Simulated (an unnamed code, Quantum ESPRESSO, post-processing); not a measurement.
# 1T-GeS2, 1 layer in a field-effect set-up, part 4 of 7

Aim: where the induced charge goes and how the bands change when 1T-GeS2, 1 layer is doped by a gate.

Quantum ESPRESSO 7.5; plane-wave DFT, PBE, PseudoDojo norm-conserving pseudopotentials; geometry by the unnamed code with PAW datasets.

So far. Step 3 (Ground state: neutral sheet, no gate): The run needed 13 iterations to bring the estimated error under 1e-07 Ry. Step 6 (Bands along a path: neutral sheet, no gate): Along this path the valence top lies between Γ and M and the conduction bottom at M.

**7. SCF with pw.x: charge -0.0412 e against a gate**

gate = .true. adds a charged plate at zgate that balances tot_charge; a barrier (block_1 to block_2, block_height) keeps the electrons off it, and dipfield leaves the far side free of field. Negative tot_charge adds electrons. The total energies that the log prints beside a gate are not used here.

g1.in reads:

```
&control
  prefix = 'g1'
  outdir = './out'
  pseudo_dir = './pseudo'
  calculation = 'scf'
  tprnfor = .true.
  tefield = .true.
  dipfield = .true.
  gate = .true.
/
&system
  ibrav = 0
  nat = 3
  ntyp = 2
  ecutwfc = 70
  ecutrho = 280
  occupations = 'smearing'
  smearing = 'fd'
  degauss = 0.004
  edir = 3
  emaxpos = 0.231812
  eopreg = 0.01
  eamp = 0.0
  zgate = 0.243812
  block = .true.
  block_1 = 0.159739
  block_2 = 0.327885
  block_height = 2.0
  tot_charge = -0.0412
  nbnd = 19
/
&electrons
  conv_thr = 1e-07
  mixing_beta = 0.4
  electron_maxstep = 120
  mixing_mode = 'local-TF'
  startingpot = 'file'
/
ATOMIC_SPECIES
  S   32.0600  S.dojo-sr-pbe-0.4.1-standard.upf
  Ge  72.6300  Ge.dojo-sr-pbe-0.4.1-standard.upf
CELL_PARAMETERS angstrom
  3.44532995904922 -0.00000000000000 0.00000000000000
  -1.72266497952461 2.98374326895623 0.00000000000000
  0.00000000000000 0.00000000000000 23.78885438200000
ATOMIC_POSITIONS crystal
  S   0.666666666667 0.333333333333 0.441298267569
  Ge  0.000000000000 0.000000000000 0.500000017654
  S   0.333333333333 0.666666666667 0.558701714776
K_POINTS automatic
  12 12 1 0 0 0
```

Started as:

```
$ cp -r out/g0.save out/g1.save
$ OMP_NUM_THREADS=1 mpirun -n 4 pw.x -nk 4 -in g1.in > g1.out
```

What it wrote:

```text
[banner, memory and clock lines left out]
Program PWSCF v.7.5 starts
[citation notice left out]

[...]
Message from routine setup:
[...]
bravais-lattice index     =            0
     lattice parameter (alat)  =       6.5107  a.u.
     unit-cell volume          =    1650.2981 (a.u.)^3
     number of atoms/cell      =            3
     number of atomic types    =            2
     number of electrons       =        26.04
     number of Kohn-Sham states=           19
     kinetic-energy cutoff     =      70.0000  Ry
     charge density cutoff     =     280.0000  Ry
     scf convergence threshold =      1.0E-07
     mixing beta               =       0.4000
     number of iterations used =            8  local-TF  mixing
     Exchange-correlation= PBE
                           (   1   4   3   4   0   0   0)

[...]
PseudoPot. # 1 for S  read from file:
     ./pseudo/S.dojo-sr-pbe-0.4.1-standard.upf
     Pseudo is Norm-conserving + core correction, Zval =  6.0
     Generated using ONCVPSP code by D. R. Hamann
     Using radial grid of 1146 points,  6 beta functions with:
                l(1) =   0
                l(2) =   0
                l(3) =   1
                l(4) =   1
                l(5) =   2
                l(6) =   2

     PseudoPot. # 2 for Ge read from file:
     ./pseudo/Ge.dojo-sr-pbe-0.4.1-standard.upf
     Pseudo is Norm-conserving + core correction, Zval = 14.0
     Generated using ONCVPSP code by D. R. Hamann
     Using radial grid of 1560 points,  6 beta functions with:
                l(1) =   0
                l(2) =   0
                l(3) =   1
                l(4) =   1
                l(5) =   2
                l(6) =   2

     atomic species   valence    mass     pseudopotential
     S                 6.00    32.06000     S ( 1.00)
     Ge               14.00    72.63000     Ge( 1.00)

      6 Sym. Ops. (no inversion) found

                                    s                        frac. trans.

      isym =  1     identity

 cryst.   s( 1) = (     1          0          0      )
                  (     0          1          0      )
                  (     0          0          1      )

 cart.    s( 1) = (  1.0000000  0.0000000  0.0000000 )
                  (  0.0000000  1.0000000  0.0000000 )
                  (  0.0000000  0.0000000  1.0000000 )

      isym =  2     120 deg rotation - cryst. axis [0,0,1]

 cryst.   s( 2) = (     0          1          0      )
                  (    -1         -1          0      )
                  (     0          0          1      )

 cart.    s( 2) = ( -0.5000000 -0.8660254  0.0000000 )
                  (  0.8660254 -0.5000000  0.0000000 )
                  (  0.0000000  0.0000000  1.0000000 )

      isym =  3     120 deg rotation - cryst. axis [0,0,-1]

 cryst.   s( 3) = (    -1         -1          0      )
                  (     1          0          0      )
                  (     0          0          1      )

 cart.    s( 3) = ( -0.5000000  0.8660254  0.0000000 )
                  ( -0.8660254 -0.5000000  0.0000000 )
                  (  0.0000000  0.0000000  1.0000000 )

      isym =  4     inv. 180 deg rotation - cart. axis [1,0,0]

 cryst.   s( 4) = (    -1          0          0      )
                  (     1          1          0      )
                  (     0          0          1      )

 cart.    s( 4) = ( -1.0000000  0.0000000  0.0000000 )
                  (  0.0000000  1.0000000  0.0000000 )
                  (  0.0000000  0.0000000  1.0000000 )

      isym =  5     inv. 180 deg rotation - cryst. axis [0,1,0]

 cryst.   s( 5) = (     1          1          0      )
                  (     0         -1          0      )
                  (     0          0          1      )

 cart.    s( 5) = (  0.5000000  0.8660254  0.0000000 )
                  (  0.8660254 -0.5000000  0.0000000 )
                  (  0.0000000  0.0000000  1.0000000 )

      isym =  6     inv. 180 deg rotation - cryst. axis [1,1,0]

 cryst.   s( 6) = (     0         -1          0      )
                  (    -1          0          0      )
                  (     0          0          1      )

 cart.    s( 6) = (  0.5000000 -0.8660254  0.0000000 )
                  ( -0.8660254 -0.5000000  0.0000000 )
                  (  0.0000000  0.0000000  1.0000000 )

[...]
number of k points=    19  Fermi-Dirac smearing, width (Ry)=  0.0040
[...]
Dense  grid:   130709 G-vectors     FFT dimensions: (  36,  36, 240)

     Adding charged plate to compensate the charge of the system - add_gatefield
     see PRB 89, 245406 (2014), works only for 2D systems perpendicular to z
                                i.e. 3rd lattice vector is (0,0,c)

        prefactor of the potential in [Ha a.u.]:    -0.007052
               position of the gate within cell:     0.24381
         ion-gate + gate-gate contribution to the total energy:    -3.110552
                         gate-gate contribution:     0.002177

        Adding potential to prevent charge spilling into region of the gate
        Potential is linearly increased and decreased within the first/last eopreg of block_size
        block_size =  0.16815 in units of unit cell length
        block_height =  2.00000 in Ry

     The initial density is read from file :
     ./out/g1.save/charge-density

     starting charge      26.0000, renormalised to      26.0412

     Adding external electric field

     Computed dipole along edir(3) :
        Elec. dipole         -2.1110 Ry au,         -5.3656 Debye
[...]
negative rho (up, down):  5.015E-03 0.000E+00

[...]
Dipole               -0.2627 Ry au,         -0.6677 Debye
[...]
total energy              =    -225.58905777 Ry
     estimated scf accuracy    <       0.00012823 Ry

     iteration #  6     ecut=    70.00 Ry     beta= 0.40
[...]
[...]
------------------
[...]
negative rho (up, down):  3.030E-03 0.000E+00

[...]
Dipole               -0.2594 Ry au,         -0.6594 Debye
[...]
total energy              =    -225.58900473 Ry
     estimated scf accuracy    <       0.00007855 Ry

[...]
iteration #  9     ecut=    70.00 Ry     beta= 0.40
[...]
[...]
------------------
[...]
negative rho (up, down):  8.859E-04 0.000E+00

[...]
Dipole               -0.3014 Ry au,         -0.7660 Debye
[...]
total energy              =    -225.58893293 Ry
     estimated scf accuracy    <       0.00000727 Ry

     iteration # 10     ecut=    70.00 Ry     beta= 0.40
[...]
[...]
------------------
[...]
negative rho (up, down):  2.981E-04 0.000E+00

[...]
Dipole               -0.3066 Ry au,         -0.7793 Debye
[...]
total energy              =    -225.58892753 Ry
     estimated scf accuracy    <       0.00000423 Ry

     iteration # 11     ecut=    70.00 Ry     beta= 0.40
[...]
[...]
------------------
[...]
negative rho (up, down):  1.736E-04 0.000E+00

[...]
Dipole               -0.3072 Ry au,         -0.7809 Debye
[...]
total energy              =    -225.58892633 Ry
     estimated scf accuracy    <       0.00000050 Ry

     iteration # 12     ecut=    70.00 Ry     beta= 0.40
[...]
[...]
------------------
[...]
Dipole               -0.3075 Ry au,         -0.7817 Debye
[...]
End of self-consistent calculation

          k = 0.0000 0.0000 0.0000 ( 16337 PWs)   bands (ev):

   -27.4638 -27.4638 -27.4400 -27.4336 -27.4336 -17.6347 -15.2965  -8.7361
    -4.2047  -3.5399  -3.5399  -3.1943  -3.1943  -0.7888   1.0179   1.8830
     1.8830   3.0383   3.5573

     occupation numbers
     1.0000   1.0000   1.0000   1.0000   1.0000   1.0000   1.0000   1.0000
     1.0000   1.0000   1.0000   1.0000   1.0000   0.0000   0.0000   0.0000
     0.0000   0.0000   0.0000

          k = 0.0000 0.0962 0.0000 ( 16329 PWs)   bands (ev):

   -27.4647 -27.4620 -27.4390 -27.4348 -27.4337 -17.5411 -15.2317  -8.7378
    -4.3884  -4.1470  -3.8906  -3.5306  -3.0436  -0.4121   1.4077   1.9329
     2.0749   3.1842   3.6812

     occupation numbers
     1.0000   1.0000   1.0000   1.0000   1.0000   1.0000   1.0000   1.0000
     1.0000   1.0000   1.0000   1.0000   1.0000   0.0000   0.0000   0.0000
     0.0000   0.0000   0.0000

[...]
the Fermi energy is    -2.2217 ev

!    total energy              =    -225.58892567 Ry
     estimated scf accuracy    <       0.00000010 Ry
     smearing contrib. (-TS)   =      -0.00021935 Ry
     internal energy E=F+TS    =    -225.58870632 Ry

     The total energy is F=E-TS. E is the sum of the following terms:
     one-electron contribution =   -1316.35505302 Ry
     hartree contribution      =     664.48954984 Ry
     xc contribution           =     -56.37884506 Ry
     ewald contribution        =     485.76547383 Ry
     electric field correction =       0.00072014 Ry
     gate field correction     =      -3.11055203 Ry

     convergence has been achieved in  12 iterations

     Forces acting on atoms (cartesian axes, Ry/au):

     atom    1 type  1   force =     0.00000000   -0.00000000   -0.00202654
     atom    2 type  2   force =     0.00000000    0.00000000    0.00418302
     atom    3 type  1   force =     0.00000000   -0.00000000   -0.00215648
     The non-local contrib.  to forces
     atom    1 type  1   force =     0.00000000   -0.00000000    0.20393385
     atom    2 type  2   force =     0.00000000    0.00000000   -0.01449617
     atom    3 type  1   force =     0.00000000   -0.00000000   -0.21931847
     The ionic contribution  to forces
     atom    1 type  1   force =    -0.00000000    0.00000000  -30.92271335
     atom    2 type  2   force =     0.00000000    0.00000000    0.00000575
     atom    3 type  1   force =     0.00000000   -0.00000000   30.92270760
     The local contribution  to forces
     atom    1 type  1   force =    -0.00000000    0.00000000   30.64421047
     atom    2 type  2   force =     0.00000000    0.00000000   -0.14148683
     atom    3 type  1   force =     0.00000000   -0.00000000  -30.77112351
     The core correction contribution to forces
     atom    1 type  1   force =     0.00000000   -0.00000000   -0.00647409
     atom    2 type  2   force =     0.00000000    0.00000000   -0.00071490
     atom    3 type  1   force =    -0.00000000    0.00000000    0.00705539
     The Hubbard contrib.    to forces
     atom    1 type  1   force =     0.00000000    0.00000000    0.00000000
     atom    2 type  2   force =     0.00000000    0.00000000    0.00000000
     atom    3 type  1   force =     0.00000000    0.00000000    0.00000000
     The SCF correction term to forces
     atom    1 type  1   force =     0.00000000   -0.00000000    0.00044265
     atom    2 type  2   force =     0.00000000    0.00000000   -0.00024783
     atom    3 type  1   force =    -0.00000000   -0.00000000   -0.00018227

     Gate contribution to forces:
     atom    1 type  1   force =    -0.00000000   -0.00000000    0.05119687
     atom    2 type  2   force =    -0.00000000   -0.00000000    0.09627869
     atom    3 type  1   force =    -0.00000000   -0.00000000    0.03132773

     Total force =     0.005124     Total SCF correction =     0.000539
     SCF correction compared to forces is large: reduce conv_thr to get better values

[...]
```

Read from the output:

- Fermi energy: -2.222 eV

The run needed 12 iterations to bring the estimated error under 1e-07 Ry.

**8. Valence density**

g1.rho.in reads:

```
&inputpp
  prefix = 'g1'
  outdir = './out'
  filplot = 'g1.rho.dat'
  plot_num = 0
/
```

Started as:

```
$ OMP_NUM_THREADS=1 mpirun -n 4 pp.x -in g1.rho.in > g1.rho.out
```

This step gave:

- electrons by integration: 26.04 e

The density integrates to 26.041 electrons, as the 26.04 of the input ask.

**9. Electrostatic potential**

The potential should show the barrier, the kink at the plate, the step of the dipole correction and a flat far side.

g1.pot.in reads:

```
&inputpp
  prefix = 'g1'
  outdir = './out'
  filplot = 'g1.pot.dat'
  plot_num = 11
/
```

Started as:

```
$ OMP_NUM_THREADS=1 mpirun -n 4 pp.x -in g1.pot.in > g1.pot.out
```

What it wrote:

```text
[banner, memory and clock lines left out]
Program POST-PROC v.7.5 starts
[citation notice left out]

[...]
./out/g1.save/

[...]
Calling punch_plot, plot_num =  11

     Adding external electric field

     Computed dipole along edir(3) :
        Dipole               -0.3075 Ry au,         -0.7817 Debye
        Dipole field         -0.0023 Ry au,

        Potential amp.        0.2084 Ry
        Total length         44.5049 bohr

     Writing data to file  g1.pot.dat
     Message from routine chdens:
     namelist plot not found or invalid, exiting
```

Electrostatic potential energy of an electron, with the sawtooth; zero at the Fermi level. Potential energy, planar mean against z:

z (Å), potential energy, planar mean (eV) and a bar from the least value:
```
        0        5.7 ###########
        1        5.7 ###########
        2        5.7 ###########
        3        5.7 ###########
        4       27.5 ##########################
        5       32.9 ##############################
        6       30.2 ############################
        7       30.9 #############################
        8        4.4 ##########
        9        4.8 ##########
       10       -3.1 ####
       11       -6.5 ##
       12       -8.8 
       13       -9.3 
       14        0.9 #######
       15        5.5 ##########
       16        5.7 ###########
       17        5.7 ###########
       18        5.7 ###########
       19        5.7 ###########
       20        5.7 ###########
       21        5.7 ###########
       22        5.7 ###########
       23        5.7 ###########
```

**10. Induced charge**

The planar mean oscillates, so the rows of the table below give means over windows of 1 Å about each position, cut where the curve ends. Its maxima inside the range that stand out by 2 % of the span (Å: e/Å³): 9.6: 0.00296, 12.4: 4.3e-4, 13.5: 1.7e-4. Its minima: 7.6: -1.6e-4, 11.4: -4.2e-4, 13.0: -3.0e-5, 14.3: -7.2e-5.

Table of planar mean by z; means over each step:

```csv
z (Å),planar mean (e/Å³)
5,-1.5e-7
6,-3.0e-6
7,-5.3e-5
8,1.0e-5
9,0.00160
10,0.00213
11,1.7e-4
12,6.5e-5
13,1.2e-4
14,-2.4e-6
15,-3.0e-5
16,-3.8e-6
17,-2.6e-7
```

Running integral, electrons below z against z:

```csv
z (Å),"running integral, electrons below z (e/Å²)"
5,-4.2e-8
6,-8.2e-7
7,-1.6e-5
8,-1.2e-4
9,5.0e-4
10,0.00303
11,0.00400
12,0.00379
13,0.00400
14,0.00407
15,0.00402
16,0.00401
17,0.00401
18,0.00401
19,0.00401
20,0.00401
21,0.00401
22,0.00401
23,0.00401
```

**11. Ground state: charge 0.0412 e against a gate**

g2.in, as its differences from the input of step 7:

```diff
@@ -1,3 +1,3 @@
 &control
-  prefix = 'g1'
+  prefix = 'g2'
   outdir = './out'
@@ -28,3 +28,3 @@
   block_height = 2.0
-  tot_charge = -0.0412
+  tot_charge = 0.0412
   nbnd = 19
```

Started as:

```
$ cp -r out/g1.save out/g2.save
$ OMP_NUM_THREADS=1 mpirun -n 4 pw.x -nk 4 -in g2.in > g2.out
```

What it wrote:

```text
[banner, memory and clock lines left out]
Program PWSCF v.7.5 starts
[...]
Message from routine setup:
[...]
number of electrons       =        25.96
     number of Kohn-Sham states=           19
     kinetic-energy cutoff     =      70.0000  Ry
     charge density cutoff     =     280.0000  Ry
[...]
number of k points=    19  Fermi-Dirac smearing, width (Ry)=  0.0040
[...]
Dense  grid:   130709 G-vectors     FFT dimensions: (  36,  36, 240)
[...]
The initial density is read from file :
[...]
Starting wfcs are   17 randomized atomic wfcs +    2 random wfcs
[...]
negative rho (up, down):  3.554E-04 0.000E+00
[...]
estimated scf accuracy    <       0.38036533 Ry
[...]
negative rho (up, down):  2.953E-03 0.000E+00
[...]
estimated scf accuracy    <       0.17667538 Ry
[...]
negative rho (up, down):  4.670E-03 0.000E+00
[...]
estimated scf accuracy    <       0.01089894 Ry
[...]
negative rho (up, down):  3.833E-03 0.000E+00
[...]
estimated scf accuracy    <       0.00147566 Ry
[...]
negative rho (up, down):  1.972E-03 0.000E+00
[...]
estimated scf accuracy    <       0.00077825 Ry
[...]
negative rho (up, down):  1.558E-03 0.000E+00
[...]
estimated scf accuracy    <       0.00047124 Ry
[...]
estimated scf accuracy    <       0.00043197 Ry
[...]
negative rho (up, down):  4.360E-05 0.000E+00
[...]
estimated scf accuracy    <       0.00023849 Ry
[...]
negative rho (up, down):  1.099E-03 0.000E+00
[...]
estimated scf accuracy    <       0.00019174 Ry
[...]
negative rho (up, down):  7.737E-04 0.000E+00
[...]
estimated scf accuracy    <       0.00005925 Ry
[...]
negative rho (up, down):  5.915E-04 0.000E+00
[...]
estimated scf accuracy    <       0.00001466 Ry
[...]
negative rho (up, down):  3.178E-04 0.000E+00
[...]
estimated scf accuracy    <       0.00000353 Ry
[...]
negative rho (up, down):  2.354E-04 0.000E+00
[...]
estimated scf accuracy    <       0.00000125 Ry
[...]
negative rho (up, down):  3.498E-05 0.000E+00
[...]
Total length         44.5049 bohr
[...]
estimated scf accuracy    <       0.00000029 Ry
[...]
Computed dipole along edir(3) :
[...]
Dipole                0.2838 Ry au,          0.7214 Debye
        Dipole field          0.0022 Ry au,
        Potential amp.       -0.1924 Ry
        Total length         44.5049 bohr
[...]
the Fermi energy is    -3.4218 ev
!    total energy              =    -220.05823401 Ry
     estimated scf accuracy    <       0.00000006 Ry
     smearing contrib. (-TS)   =      -0.00043571 Ry
     internal energy E=F+TS    =    -220.05779829 Ry
[...]
one-electron contribution =   -1314.42663477 Ry
     hartree contribution      =     661.81148659 Ry
     xc contribution           =     -56.32799637 Ry
     ewald contribution        =     485.76547383 Ry
     electric field correction =       0.00061346 Ry
     gate field correction     =       3.11925897 Ry
     convergence has been achieved in  15 iterations
[...]
Total force =     0.005951     Total SCF correction =     0.000417
[...]
```

This step gave:

- Fermi energy: -3.422 eV

(Part 4 of 7 ends here.)

[Logs are printed without paths, hosts, clocks, repeated set-up lines and the standing remarks that a program may print on its own settings, such as how far it seeks lower states.]

[Hosts, paths, dates, database ids (printed as entryN), source tags and the programs' standing remarks are cut or masked in the printed files.]

[Maps of the electrostatic potential energy from the unnamed code leave out the sawtooth potential of an applied field or a dipole correction, so their vacuum need not be flat; planar profiles and work functions include it.]
